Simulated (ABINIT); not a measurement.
Entries from a set of simulations; values are calculated unless marked as measured. Some values are withheld and marked by numbers in brackets.

## CsH (F-43m): phonons by linear response

The structure is cubic, space group F-43m (No. 216). The conventional cell has a = 6.685 Å, b = 6.685 Å, c = 6.685 Å, α = 90.00°, β = 90.00°, γ = 90.00°. Nearest to Cs lie 4 H at 2.89 Å. H has 4 Cs at 2.89 Å nearest. Farther neighbours are not listed.

- method: DFT LDA, scalar-relativistic, plane waves, PseudoDojo norm-conserving pseudopotentials
- program: ABINIT 10.8.3
- settings of one run: cutoff 31 Ha, 6×6×6 k-mesh, nonlocal form spherical harmonics, fixed occupations, tolvrs 1.00e-10, 2×2×2 q-mesh
- notes: The structure was built from a prototype and need not be the compound’s stable phase. The program’s warnings: ASR/=0 not allowed with q/=0 => ASR reset to 0 locally 
. These are harmonic frequencies at zero temperature: anharmonic shifts and linewidths and thermal expansion are left out. Spin-orbit coupling is left out, which can matter for the heavy elements here.
- space group after relaxation: F-43m
- volume per atom: 37.3 Å³
- highest optical zone-centre mode (no LO-TO term): 541.6 cm⁻¹
- highest mode moved by the LO-TO term: [1]
- mean high-frequency dielectric constant: 2.87
- largest Born charge in size (third of the trace): 0.989 e
- mean static dielectric constant: 5.07
- q mesh: 2×2×2
- lowest mode on the q mesh (acoustic ones at the zone centre apart): 12.7 cm⁻¹
- zero-point energy per atom: 57.3 meV
- heat capacity at 300 K: 19.2 J/(mol atoms K)
- vibrational entropy at 300 K: 39.1 J/(mol atoms K)
- imaginary modes on the q mesh: none

Fill in the bracketed values.

[1] highest mode moved by the LO-TO term (CsH): 719.5 cm⁻¹. Along the directions run, the highest mode that the macroscopic field moves lies at 719 cm⁻¹.

Wall times in the study that this comes from, which may hold more runs than are used here (ABINIT, LDA, CsH, 2 atoms), on shared hosts:

| run | k-mesh | cutoff | q-mesh | hardware | runs | wall time |
| --- | --- | --- | --- | --- | --- | --- |
| single point | 6×6×6 | 31 Ha | – | 4 MPI ranks of Arm Neoverse V2 | 2 | 5.4 to 6.3 s each |
| relax cell and atoms | 4×4×4 | 32 Ha | – | 4 MPI ranks of Arm Neoverse V2 | 1 | 7 s |
| relax cell and atoms | 6×6×6 | 39 Ha | – | 4 MPI ranks of Arm Neoverse V2 | 1 | 20 s |
| non-self-consistent bands | 6×6×6 | 31 Ha | – | 4 MPI ranks of Arm Neoverse V2 | 1 | 4.5 s |
| zone-centre linear response | 6×6×6 | 31 Ha | – | 4 MPI ranks of Arm Neoverse V2 | 1 | 1.8 min |
| zone-centre analysis | 6×6×6 | 31 Ha | – | 1 thread of Arm Neoverse V2 | 1 | 0.49 s |
| phonons by linear response | 6×6×6 | 31 Ha | 2×2×2 | 4 MPI ranks of Arm Neoverse V2 | 1 | 3.6 min |
| phonon dispersion | 6×6×6 | 31 Ha | 2×2×2 | 1 thread of Arm Neoverse V2 | 1 | 0.57 s |
| phonon density of states | 6×6×6 | 31 Ha | 2×2×2 | 1 thread of Arm Neoverse V2 | 1 | 1.1 s |

Each time is that of one step. Some steps read the files of earlier runs, which need not all be listed here.

[Hosts, paths, dates, database ids (printed as entryN), source tags and the programs' standing remarks are cut or masked in the printed files.]
